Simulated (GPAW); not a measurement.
# InBi (honeycomb monolayer): G0W0 on several meshes in GPAW

Aim: the GW shift of InBi (honeycomb monolayer) against the k mesh.

Calculated with GPAW 26.7.0; LDA and many-body steps on it, plane waves.

### 1. Set-up

The cell holds 2 atoms: 1 In and 1 Bi. Its edges and angles: a = 4.657 Å, b = 4.657 Å, c = 11.400 Å, α = 90.0°, β = 90.0°, γ = 120.0°. Vacuum lies along c.

Coordinates:

```xyz
2
Lattice="4.6570 0.0000 0.0000 -2.3285 4.0330 0.0000 0.0000 0.0000 11.4000" Properties=species:S:1:pos:R:3
In    0.0000    2.6887    5.2932
Bi    2.3285    1.3443    6.1071
```

The structure was relaxed with LDA. The runs that relaxed it are not among those shown. Spin-orbit coupling is left out unless a step names it.

### 2. Empty states on the mesh, 6×6×1 mesh, 357 bands

This step: GPAW 26.7.0; DFT, LDA, plane waves, PAW.

The sums over transitions need many empty states on a uniform mesh; this step solves for them.

run.py

```python
import json
import numpy as np
from gpaw.mpi import world
from gpaw import GPAW

calc = GPAW('gs.gpw').fixed_density(kpts={'size': (6, 6, 1), 'gamma': True},
    parallel={'domain': 1, 'band': 1},
    txt='nscf.txt')
calc.diagonalize_full_hamiltonian(nbands=357)
calc.write('full.gpw', mode='all')
res = {}
kpts = calc.get_ibz_k_points()
res['kpts'] = kpts
res['eigenvalues'] = [calc.get_eigenvalues(kpt=k) for k in range(len(kpts))]
res['n_electrons'] = calc.get_number_of_electrons()

if world.rank == 0:
    with open('result.json', 'w') as f:
        json.dump(res, f, default=lambda x: x.tolist())
```

Run with:

```
> mpirun -n 4 gpaw python run.py
```

Numbers of over 12 decimals in the logs are rounded to 6 here.

What it wrote:

```text
Diagonalizing LCAO Hamiltonian
Converting LCAO to pw mode
convergence criteria:
- Maximum integral of absolute [eigenst]ate change: 4e-08 eV^2 / valence electron
maximum number of iterations: 100

SCF iterations
|iter     |     time |      energy | eigst |  dens |
|iter:   1|  |             | +0.44 |       |
|iter:   2|  |             | -0.28 |       |
|iter:   3|  |             | -1.38 |       |
[...]
|iter:   8|  |             | -6.37 |       |
|iter:   9|  |             | -7.22 |       |
|iter:  10|  |             | -8.03c|       |
SCF steps: 10
  __  _  _
 | _ |_)|_||  |
 |__||  | ||/\| - 26.7.0

Input parameters:
  mode=PW(ecut=450.000000),
  convergence={'density': 1e-06, 'bands': -3},
  gpts=array([24, 24, 56]),
  kpts=MonkhorstPack(size=(6, 6, 1), gamma=True),
  maxiter=100,
  nbands=21,
  occupations=Occupations(name='fermi-dirac', width=0.001, fixmagmom=False),
  parallel={'domain': 1, 'band': 1},
  xc=XC(name='LDA')
Matrix size: 4551x4551
# Writing to full.gpw (mode='all')
  [... matrices ...]

timing:  # [seconds]
  Total: 139.623  # ━━━━━━━━━━━━━━━━━━━━━━━━━━━━━━━━━━━━━━━━━━━━━━━━━━━━━━━━━
```

The job ended after 2.4 min (4 MPI ranks of Arm Neoverse V2, shared host; peak memory 6.7 GiB).

Numbers from this step:

* gap: 0.1866 eV
* k of the valence top: 0, 0, 0
* k of the conduction bottom: 0, 0, 0
* least direct gap: 0.1866 eV
* k points computed: 7
* lowest point of the top converged band, above the valence top: 77.9794 eV

On this mesh the gap is 0.187 eV.

### 3. 6×6×1

G0W0 replaces the xc potential by the self-energy, built once from these orbitals. Only a window of levels is corrected, while the sums run over the empty bands that the input names.

This step: G0W0 on LDA, plane waves, PAW.

run.py

```python
import json
import numpy as np
from gpaw.mpi import world
from gpaw.response.g0w0 import G0W0

gw = G0W0('full.gpw',
    filename='gw',
    kpts=[0],
    bands=(12, 16),
    ecut=48,
    nbands=161,
    truncation='2D',
    integrate_gamma='sphere',
    q0_correction=True,
    frequencies={'type': 'nonlinear', 'domega0': 0.15, 'omega2': 15.0},
    eta=0.1,
    nblocksmax=True)
gw.calculate()
res = {mode: {k: v for k, v in r.items() if k != 'sigma_eskwn'}
       for mode, r in gw.all_results.items()}

if world.rank == 0:
    with open('result.json', 'w') as f:
        json.dump(res, f, default=lambda x: x.tolist())
```

Run with:

```
> mpirun -n 4 gpaw python run.py
```

What it wrote:

```text
Using integrator: PointIntegrator
NonLinearFrequencyDescriptor(from 0.000 to 68.588 eV, 159 points)
Nonperiodic BCs:  [False False  True]
Using integrator: PointIntegrator
NonLinearFrequencyDescriptor(from 0.000 to 68.588 eV, 159 points)
Nonperiodic BCs:  [False False  True]
Applying analytical 2D correction to W:
    Evaluating Gamma point contribution to W on a 15x15x1 grid
  ___  _ _ _
 |   || | | |
 | | || | | |
 |__ ||_____|
 |___|

BZ k-points: Symmetries present (total): 6

  [... matrices ...]
36 k-points: 6 x 6 x 1 Monkhorst-Pack grid + [1/12,1/12,0.000000]
7 k-points in the irreducible part of the Brillouin zone
       k-points in crystal coordinates                weights
   0:     0.00000000    0.00000000    0.00000000          1/36
   1:     0.16666667    0.00000000    0.00000000          6/36
   2:     0.33333333   -0.16666667    0.00000000          6/36
   3:     0.33333333    0.00000000    0.00000000          6/36
   4:     0.33333333    0.33333333    0.00000000          2/36
   5:     0.50000000    0.33333333    0.00000000         12/36
   6:     0.50000000    0.50000000    0.00000000          3/36

Distributing spins, k-points and bands (1 x 1 x 4) over 1 process
Number of blocks: 4

Quasi particle states:
k-points (IBZ indices): [0]
Band range: (12, 16)
  [... matrices ...]
Computational parameters:
Plane wave cut-off: 48 eV
Number of bands: 161
Coulomb cutoff: 2D
Broadening: 0.1 eV

fxc modes: GW
Kernel: RPA
Using full-frequency real axis integration
Summing all q:

Calculating screened Coulomb potential
2D Coulomb truncation
NonLinearFrequencyDescriptor(from 0.000 to 68.588 eV, 159 points)
Removing empty qpoint cache files...

Calculating chi0 body with:
    Ground state adapter containing:
    Number of spins: 1
    Number of kpoints: 36
    Number of irreducible kpoints: 7
    Number of completely occupied states: 14
    Number of partially occupied states: 14
    Occupied states memory: 6.890625 M / cpu

    Linear response parametrization:
    q_c: [1.3877787807814457e-17, 1.3877787807814457e-17, 0.0]
    Number of frequency points: 159
    Planewave cutoff: 48.0
    Number of bands: 161
    Number of planewaves: 175
    Broadening (eta): 0.1
    comm.size: 4
    kncomm.size: 1
    blockcomm.size: 4

    Memory estimate of potentially large arrays:
        chi0_wGG: 18.575191 M / cpu
Integrating chi0 body.

Symmetries of q_c:
    Direct symmetries (Uq -> q): 6
    Indirect symmetries (TUq -> q): 6
In total 12 allowed symmetries.

  [... matrices ...]
7 groups of equivalent kpoints. 80.555556% reduction.

Integral kind: spectral function
Integrating chi0 head and wings.

Symmetries of q_c:
    Direct symmetries (Uq -> q): 6
    Indirect symmetries (TUq -> q): 6
In total 12 allowed symmetries.

  [... matrices ...]
7 groups of equivalent kpoints. 80.555556% reduction.

Integral kind: spectral function wings

Calculating chi0 body with:
    Ground state adapter containing:
    Number of spins: 1
    Number of kpoints: 36
    Number of irreducible kpoints: 7
    Number of completely occupied states: 14
    Number of partially occupied states: 14
[... the further q-points ...]

Results:
f:      Occupation numbers
eps:     KS-eigenvalues [eV]
vxc:     KS vxc [eV]
exx:     Exact exchange [eV]
sigma:   Self-energies [eV]
dsigma:  Self-energy derivatives
Z:       Renormalization factors
qp:      QP-energies [eV]

k-point 0 (0): (0.000, 0.000, 0.000)                GW
band       f     eps     vxc     exx   sigma  dsigma       Z      qp
                                                                   GW
  12   1.000  -1.708 -14.125 -14.856   0.919  -0.510   0.662  -1.583
  13   1.000  -1.708 -14.125 -14.856   0.919  -0.510   0.662  -1.583
  14   0.000  -1.521 -12.413  -9.545  -2.005  -0.513   0.661  -0.951
  15   0.000   0.867  -7.172  -3.946  -2.889  -0.575   0.635   1.081
```

Elapsed: 51 s, on 4 MPI ranks; peak memory 2 GiB; 3.4 min of CPU time.

Numbers from this step:

| Property | Result |
| --- | --- |
| G0W0 gap on the points computed | 0.6320 eV |
| least direct G0W0 gap on the computed points | 0.6320 eV |
| Z at the valence top | 0.6623 |
| Z at the conduction bottom | 0.6609 |
| starting gap on the mesh | 0.1866 eV |
| k of the valence top | 0, 0, 0 |
| k of the conduction bottom | 0, 0, 0 |

The gap on the mesh goes from 0.19 eV to 0.63 eV, a correction of +0.45 eV.

### 4. Empty states on the mesh, 3×3×1 mesh, 171 bands

This step: DFT, LDA, plane waves, PAW.

run.py

```python
import json
import numpy as np
from gpaw.mpi import world
from gpaw import GPAW

calc = GPAW('gs.gpw').fixed_density(kpts={'size': (3, 3, 1), 'gamma': True},
    nbands=199,
    convergence={'bands': 171},
    txt='nscf.txt')
calc.write('full.gpw', mode='all')
res = {}
kpts = calc.get_ibz_k_points()
res['kpts'] = kpts
res['eigenvalues'] = [calc.get_eigenvalues(kpt=k) for k in range(len(kpts))]
res['n_electrons'] = calc.get_number_of_electrons()

if world.rank == 0:
    with open('result.json', 'w') as f:
        json.dump(res, f, default=lambda x: x.tolist())
```

Run with:

```
> mpirun -n 4 gpaw python run.py
```

What it wrote:

```text
Diagonalizing LCAO Hamiltonian
Converting LCAO to pw mode
convergence criteria:
- Maximum integral of absolute [eigenst]ate change: 4e-08 eV^2 / valence electron
maximum number of iterations: 100

SCF iterations
|iter     |     time |      energy | eigst |  dens |
|iter:   1|  |             | +4.19 |       |
|iter:   2|  |             | +2.96 |       |
|iter:   3|  |             | +1.86 |       |
[...]
|iter:  13|  |             | -6.67 |       |
|iter:  14|  |             | -6.93 |       |
|iter:  15|  |             | -7.47c|       |
SCF steps: 15
  __  _  _
 | _ |_)|_||  |
 |__||  | ||/\| - 26.7.0

Input parameters:
  mode=PW(ecut=450.000000),
  convergence={'bands': 171},
  gpts=array([24, 24, 56]),
  kpts=MonkhorstPack(size=(3, 3, 1), gamma=True),
  maxiter=100,
  nbands=199,
  occupations=Occupations(name='fermi-dirac', width=0.001, fixmagmom=False),
  parallel={},
  xc=XC(name='LDA')
# Writing to full.gpw (mode='all')
  [... matrices ...]

timing:  # [seconds]
  Total: 0.051  # ━━━━━━━━━━━━━━━━━━━━━━━━━━━━━━━━━━━━━━━━━━━━━━━━━━━━━━━━━━━
```

Wall time 22 s (4 MPI ranks); peak memory 0.78 GiB.

This step gave:

- gap: 0.1866 eV
- k of the valence top: 0, 0, 0
- k of the conduction bottom: 0, 0, 0
- least direct gap: 0.1866 eV
- k points computed: 3
- lowest point of the top converged band, above the valence top: 46.64 eV

On this mesh the gap is 0.187 eV.

### 5. 3×3×1

This step: G0W0 on LDA, plane waves, PAW.

run.py

```python
import json
import numpy as np
from gpaw.mpi import world
from gpaw.response.g0w0 import G0W0

gw = G0W0('full.gpw',
    filename='gw',
    kpts=[0],
    bands=(12, 16),
    ecut=48,
    nbands=161,
    truncation='2D',
    integrate_gamma='sphere',
    q0_correction=True,
    frequencies={'type': 'nonlinear', 'domega0': 0.15, 'omega2': 15.0},
    eta=0.1,
    nblocksmax=True)
gw.calculate()
res = {mode: {k: v for k, v in r.items() if k != 'sigma_eskwn'}
       for mode, r in gw.all_results.items()}

if world.rank == 0:
    with open('result.json', 'w') as f:
        json.dump(res, f, default=lambda x: x.tolist())
```

Run with:

```
> mpirun -n 4 gpaw python run.py
```

What it wrote:

```text
Using integrator: PointIntegrator
NonLinearFrequencyDescriptor(from 0.000 to 68.588 eV, 159 points)
Nonperiodic BCs:  [False False  True]
Using integrator: PointIntegrator
NonLinearFrequencyDescriptor(from 0.000 to 68.588 eV, 159 points)
Nonperiodic BCs:  [False False  True]
Applying analytical 2D correction to W:
    Evaluating Gamma point contribution to W on a 31x31x1 grid
  ___  _ _ _
 |   || | | |
 | | || | | |
 |__ ||_____|
 |___|

BZ k-points: Symmetries present (total): 6

  [... matrices ...]
9 k-points: 3 x 3 x 1 Monkhorst-Pack grid
3 k-points in the irreducible part of the Brillouin zone
       k-points in crystal coordinates                weights
   0:     0.00000000    0.00000000    0.00000000          1/9
   1:     0.33333333    0.00000000    0.00000000          6/9
   2:     0.33333333    0.33333333    0.00000000          2/9

Distributing spins, k-points and bands (1 x 1 x 4) over 1 process
Number of blocks: 4

Quasi particle states:
k-points (IBZ indices): [0]
Band range: (12, 16)
  [... matrices ...]
Computational parameters:
Plane wave cut-off: 48 eV
Number of bands: 161
Coulomb cutoff: 2D
Broadening: 0.1 eV

fxc modes: GW
Kernel: RPA
Using full-frequency real axis integration
Summing all q:

Calculating screened Coulomb potential
2D Coulomb truncation
NonLinearFrequencyDescriptor(from 0.000 to 68.588 eV, 159 points)
Removing empty qpoint cache files...

Calculating chi0 body with:
    Ground state adapter containing:
    Number of spins: 1
    Number of kpoints: 9
    Number of irreducible kpoints: 3
    Number of completely occupied states: 14
    Number of partially occupied states: 14
    Occupied states memory: 6.890625 M / cpu

    Linear response parametrization:
    q_c: [0.0, 0.0, 0.0]
    Number of frequency points: 159
    Planewave cutoff: 48.0
    Number of bands: 161
    Number of planewaves: 175
    Broadening (eta): 0.1
    comm.size: 4
    kncomm.size: 1
    blockcomm.size: 4

    Memory estimate of potentially large arrays:
        chi0_wGG: 18.575191 M / cpu
Integrating chi0 body.

Symmetries of q_c:
    Direct symmetries (Uq -> q): 6
    Indirect symmetries (TUq -> q): 6
In total 12 allowed symmetries.

  [... matrices ...]
3 groups of equivalent kpoints. 66.666667% reduction.

Integral kind: spectral function
Integrating chi0 head and wings.

Symmetries of q_c:
    Direct symmetries (Uq -> q): 6
    Indirect symmetries (TUq -> q): 6
In total 12 allowed symmetries.

  [... matrices ...]
3 groups of equivalent kpoints. 66.666667% reduction.

Integral kind: spectral function wings

Calculating chi0 body with:
    Ground state adapter containing:
    Number of spins: 1
    Number of kpoints: 9
    Number of irreducible kpoints: 3
    Number of completely occupied states: 14
    Number of partially occupied states: 14
    Occupied states memory: 6.890625 M / cpu

[... the further q-points ...]

Results:
f:      Occupation numbers
eps:     KS-eigenvalues [eV]
vxc:     KS vxc [eV]
exx:     Exact exchange [eV]
sigma:   Self-energies [eV]
dsigma:  Self-energy derivatives
Z:       Renormalization factors
qp:      QP-energies [eV]

k-point 0 (0): (0.000, 0.000, 0.000)                GW
band       f     eps     vxc     exx   sigma  dsigma       Z      qp
                                                                   GW
  12   1.000  -1.708 -14.125 -15.424   1.343  -0.396   0.717  -1.677
  13   1.000  -1.708 -14.125 -15.424   1.343  -0.396   0.716  -1.677
  14   0.000  -1.521 -12.413  -8.745  -2.658  -0.484   0.674  -0.841
  15   0.000   0.867  -7.172  -3.908  -3.002  -0.443   0.693   1.048
```

Elapsed: 14 s, on 4 MPI ranks; peak memory 1.6 GiB; 57 s of CPU time.

Numbers from this step:

```
G0W0 gap on the points computed              : 0.8357 eV
least direct G0W0 gap on the computed points : 0.8357 eV
Z at the valence top                         : 0.7165
Z at the conduction bottom                   : 0.6739
starting gap on the mesh                     : 0.1866 eV
k of the valence top                         : 0, 0, 0
k of the conduction bottom                   : 0, 0, 0
```

Against G0W0 in GPAW (6×6×1 mesh, 161 bands, screening to 48 eV, full frequency, Hilbert transform), the gap moves by +0.204 eV.

### 6. Side by side

Times are wall times on 4 MPI ranks of Arm Neoverse V2, shared host, good to a factor of about two.

| run | mesh | bands | screening cutoff (eV) | DFT gap (eV) | gap on the mesh (eV) | direct (eV) | time |
| --- | --- | --- | --- | --- | --- | --- | --- |
| 6×6×1 | 6×6×1 | 161 | 48 | 0.187 | 0.632 | 0.632 | 51 s |
| 3×3×1 | 3×3×1 | 161 | 48 | 0.187 | 0.836 | 0.836 | 14 s |

### 7. Results

| Item | Value |
| --- | --- |
| 6×6×1 | 0.632 eV |
| 3×3×1 | 0.836 eV |
| known limits | not at the basis limit; model gap, bands may invert with spin-orbit coupling; no spin-orbit coupling |

In words: 3×3×1: +0.204 eV against 6×6×1. Bands and cutoff are finite, so the gap is not at the basis limit. The miss can reach some tenths of an eV and take either sign; the mesh is an error of its own. These stock PAW sets were not made for GW. In the G0W0 runs levels were corrected at 1 k point alone, so a gap called «on the mesh» is the least over those, and an edge elsewhere would be missed. Where an edge is built on 6p states of lead, bismuth or thallium, scalar-relativistic gaps usually stand too wide, by a few tenths to over one eV. With atoms this heavy and so narrow a gap, spin-orbit coupling can invert the bands. These scalar-relativistic gaps are then model values, not to be set against experiment, and a spin-orbit change taken from DFT can't simply be added.

[Paths, hosts, dates, memory and timing lines, banners, echoed tables and standing remarks are left out of the program output.]

[Logs are printed without paths, hosts, clocks, repeated set-up lines and the standing remarks that a program may print on its own settings, such as how far it seeks lower states.]

[Runs of the session that timed out or met a known fault of the program may be left out.]

[Hosts, paths, dates, database ids (printed as entryN), source tags and the programs' standing remarks are cut or masked in the printed files.]
